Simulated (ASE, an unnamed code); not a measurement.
**What do other settings change for C(100)/TiO2(101) interface (120 atoms)?**

The cell holds 120 atoms: 72 C, 16 Ti and 32 O. Its edges and angles: a = 10.239 Å, b = 7.570 Å, c = 23.581 Å, α = 90.0°, β = 90.0°, γ = 90.0°. It derives from C and TiO2. Diamond-structure C(100), 3 repeat layers, 12 surface cells, strained +1.49 and +0.04 %; anatase TiO2(101), 2 layers, 2 cells, +0.00 and +0.00 %; outer planes 1.29 Å apart, 12 Å of vacuum above; not relaxed, displaced by a Gaussian of 0.02 Å. Regions: C, 72 atoms (72 C); TiO2, 48 atoms (16 Ti and 32 O). Vacuum lies along c.

Geometry: as built.

Reference run: Kohn-Sham DFT, PBE, PAW (set soft_2), plane waves (unnamed code), cutoff 420 eV, k-mesh 1×2×1, fermi-dirac smearing of 0.05 eV.

```
r.m.s. force component                           : 1.313 eV/Å
spacing of highest filled and lowest empty level : 0.0697 eV
SCF cycles                                       : 21
time                                             : 55 s on 4 threads of Intel Xeon 6975P-C (Granite Rapids), shared host
```

**Question.** The same geometry is run again with each of these changes. How far do the results move, and how long does each run take?
- k-mesh 2×3×1
- isolated slab (cell lengthened by the program)
- cutoff 500 eV
- functional r2SCAN (500 eV)
- Γ point alone
- functional RPBE
- cutoff 250 eV

Differences are against the plane-wave reference (Kohn-Sham DFT, PBE, PAW (set soft_2), plane waves), whose r.m.s. force component is 1.31 eV/Å. Energies are set beside the reference only for runs with its functional, potentials and electron count. Times are for 4 threads of Intel Xeon 6975P-C (Granite Rapids), shared host. The reference's time includes ELF and grids, which some other runs skip.

| run | Δ force, r.m.s. (meV/Å) | share of r.m.s. force (%) | Δ energy (meV/atom) | cycles | time | host memory (GiB) |
| --- | --- | --- | --- | --- | --- | --- |
| reference | - | - | - | 21 | 55 s | 5.1 |
| k-mesh 2×3×1 | 34.1 | 2.60 | -6.50 | 23 | 2.6 min | 5.8 |
| isolated slab (cell lengthened by the program) | 34.4 | 2.62 | 1.09 | 22 | 2.4 min | 7.0 |
| cutoff 500 eV | 0.849 | 0.0647 | -3.44 | 21 | 69 s | 6.4 |
| functional r2SCAN (500 eV) | 100.0 | 7.62 | - | 22 | 1.9 min | 7.6 |
| Γ point alone | 194 | 14.8 | 22.1 | 22 | 23 s | 2.7 |
| functional RPBE | 64.8 | 4.93 | - | 21 | 53 s | 5.0 |
| cutoff 250 eV | 207 | 15.8 | 838 | 21 | 27 s | 3.9 |

Among the changes of functional, dispersion, potentials or spin set against this reference, functional r2SCAN (500 eV) moves the forces most, by 100 meV/Å r.m.s. (7.6 %). Among numerical settings the force difference runs from 0.85 meV/Å (cutoff 500 eV) to 207 meV/Å (cutoff 250 eV). The tighter setting k-mesh 2×3×1 moves forces by 2.6 %, so the reference isn't converged in that respect. The slab bears a dipole and has periodic images along its normal, so a spurious field crosses the vacuum. The main run has no spin polarisation, so moments on Ti can't form in it, and no Hubbard term.

[Logs are printed without paths, hosts, clocks, repeated set-up lines and the standing remarks that a program may print on its own settings, such as how far it seeks lower states.]

[Hosts, paths, dates, database ids (printed as entryN), source tags and the programs' standing remarks are cut or masked in the printed files.]
